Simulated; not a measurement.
## Moving the knobs of a GW run on AsP (buckled honeycomb monolayer)

A base run on AsP (buckled honeycomb monolayer), then changed inputs.

Main program and level: unnamed code; G0W0 on PBEsol, plane waves, PAW; PAW set soft_1.

Most raw output is cut from this account.

In doubt: GW ran without a cut-off Coulomb interaction for the vacuum (step 4), so the values of those runs are not to be relied on.

## 1. The starting structure

The cell holds 2 atoms: 1 P and 1 As. Its edges and angles: a = 3.401 Å, b = 3.401 Å, c = 25.800 Å, α = 90.0°, β = 90.0°, γ = 120.0°. Vacuum lies along c.

The structure was relaxed with PBEsol. The runs that relaxed it are not among those shown. The Coulomb interaction is cut off across the vacuum.

## 2. The base run: 3×3×1 mesh, 232 empty bands, screening to 54 eV, PAW set soft_1 files

G0W0 replaces the xc potential by the self-energy, built once from these orbitals. Only a window of levels is corrected, while the sums run over the empty bands that the input names. This step takes PAW set soft_1 files.

The input, input.yaml:

```yaml
crystal:
  lattice:
    - [3.4011980971, 0.0, 0.0]
    - [-1.7005990485, 2.9455239554, 0.0]
    - [0.0, 0.0, 25.8]
  atoms:
    - { symbol: P, position: [0.3333333333, 0.6666666667, 0.4744223159] }
    - { symbol: As, position: [0.6666666667, 0.3333333333, 0.5255776841] }
  periodic: [true, true, false]
kpoints:
  mp_grid: { grid: [3, 3, 1] }
hamiltonian:
  xc: pbesol
  pseudopotentials: { kind: paw, paw: { folder: soft_1 }, xc_functional: pbe }
scf:
  occupations: { method: fixed }
gw:
  n_empty_bands: 232
  ecut_chi: 54.0
  qp_bands: [v2, c2]
  qp_kpoints: band_edges
  screening: { model: contour_deformation }
```

Launch:

```sh
dft run input.yaml --threads 4 --pin off --max-ram 17510MiB --backend cpu --events-out ev --progress --plain --runs-dir out
```

Wall time 12 s (4 threads of Arm Neoverse V1, shared host); peak memory 1.3 GiB; 44 s of CPU time.

This step gave:

- bands summed: 242
- plane waves in the screening matrix: 211
- q-points in the mesh: 9
- G0W0 gap on the mesh: 2.188 eV
- k of the valence top: 0, 0, 0
- k of the conduction bottom: 0, 0.3333, 0
- starting gap on the mesh: 1.635 eV
- Z at the valence top: 0.7286
- Z at the conduction bottom: 0.7390
- least direct G0W0 gap on the computed points: 2.951 eV

The gap on the mesh goes from 1.64 eV to 2.19 eV, a correction of +0.55 eV. Between the two edge states, bare exchange in place of the xc potential would open the gap by 6.37 eV, and correlation takes back 5.81 eV.

## 3. Variant: taller cell

The cell differs from the one that the last finished run ended in (c 25.800 → 37.800 Å).

input.yaml, the sections that differ from step 2:

```yaml
crystal:
  lattice:
    - [3.4011980971, 0.0, 0.0]
    - [-1.7005990485, 2.9455239554, 0.0]
    - [0.0, 0.0, 37.8]
  atoms:
    - { symbol: P, position: [0.3333333333, 0.6666666667, 0.4825422156] }
    - { symbol: As, position: [0.6666666667, 0.3333333333, 0.5174577844] }
  periodic: [true, true, false]
gw:
  n_empty_bands: 341
  ecut_chi: 54.0
  qp_bands: [v2, c2]
  qp_kpoints: band_edges
  screening: { model: contour_deformation }
# kpoints, hamiltonian, scf: as in step 2
```

Elapsed: 35 s, on 4 threads; peak memory 2.5 GiB.

The G0W0 gap on the mesh is 2.188 eV.

Against the base:

| setting | base | variant |
| --- | --- | --- |
| empty bands | 232 | 341 |
| cell height (Å) | 25.8 | 37.8 |

| quantity | variant | base |
| --- | --- | --- |
| starting gap on the mesh | 1.635 | 1.635 |
| G0W0 gap on the mesh | 2.188 | 2.188 |
| least direct G0W0 gap on the computed points | 2.952 | 2.951 |
| Z at the valence top | 0.729 | 0.729 |
| Z at the conduction bottom | 0.739 | 0.739 |

## 4. Variant: repeated sheets, Coulomb interaction not cut

The cell differs from the one that the last finished run ended in (c 37.800 → 13.300 Å).

input.yaml, the sections that differ from step 3:

```yaml
crystal:
  lattice:
    - [3.4011980971, 0.0, 0.0]
    - [-1.7005990485, 2.9455239554, 0.0]
    - [0.0, 0.0, 13.3]
  atoms:
    - { symbol: P, position: [0.3333333333, 0.6666666667, 0.4503831392] }
    - { symbol: As, position: [0.6666666667, 0.3333333333, 0.5496168608] }
  periodic: [true, true, true]
gw:
  n_empty_bands: 120
  ecut_chi: 54.0
  qp_bands: [v2, c2]
  qp_kpoints: band_edges
  screening: { model: contour_deformation }
# kpoints, hamiltonian, scf: as in step 3
```

Elapsed: 2.9 s, on 4 threads; peak memory 0.53 GiB.

Against the base:

| setting | base | variant |
| --- | --- | --- |
| empty bands | 232 | 120 |
| cell height (Å) | 25.8 | 13.3 |
| Coulomb cut-off | across the vacuum | none |

| quantity | variant | base |
| --- | --- | --- |
| starting gap on the mesh | 1.636 | 1.635 |
| G0W0 gap on the mesh | 2.150 | 2.188 |
| least direct G0W0 gap on the computed points | 2.972 | 2.951 |
| Z at the valence top | 0.734 | 0.729 |
| Z at the conduction bottom | 0.744 | 0.739 |

## 5. Results

| Property | Result |
| --- | --- |
| base | 2.19 eV, 12 s |
| taller cell | 2.19 eV, 35 s |
| repeated sheets, Coulomb interaction not cut | 2.15 eV, 2.9 s |

Taller cell: the gap moves by −0.0002 eV and the time by a factor of 2.8. The variant differs from the base in empty bands and cell height together, so the change can't be laid to one of them. Repeated sheets, Coulomb interaction not cut: the gap moves by −0.04 eV and the time by a factor of 0.24; such settings are too crude to quote. The variant differs from the base in empty bands, cell height and Coulomb cut-off together, so the change can't be laid to one of them. All runs here use a coarse mesh and modest cutoffs; they test settings and are not final values. Mesh or cutoff lie under what a gap needs, so these runs test behaviour and cost; their gaps are not to be quoted. The mesh in the plane is coarse for a sheet; gap and any exciton binding can still move on denser ones. The many-body steps are scalar-relativistic: spin-orbit coupling is not in them.

[Paths, hosts, dates, memory and timing lines, banners, echoed tables and standing remarks are left out of the program output.]

[Logs are printed without paths, hosts, clocks, repeated set-up lines and the standing remarks that a program may print on its own settings, such as how far it seeks lower states.]

[Runs of the session that timed out or met a known fault of the program may be left out.]

[Cells called generated may have been cut or substituted from an entry of the Crystallography Open Database or the Materials Project.]

[Hosts, paths, dates, database ids (printed as entryN), source tags and the programs' standing remarks are cut or masked in the printed files.]
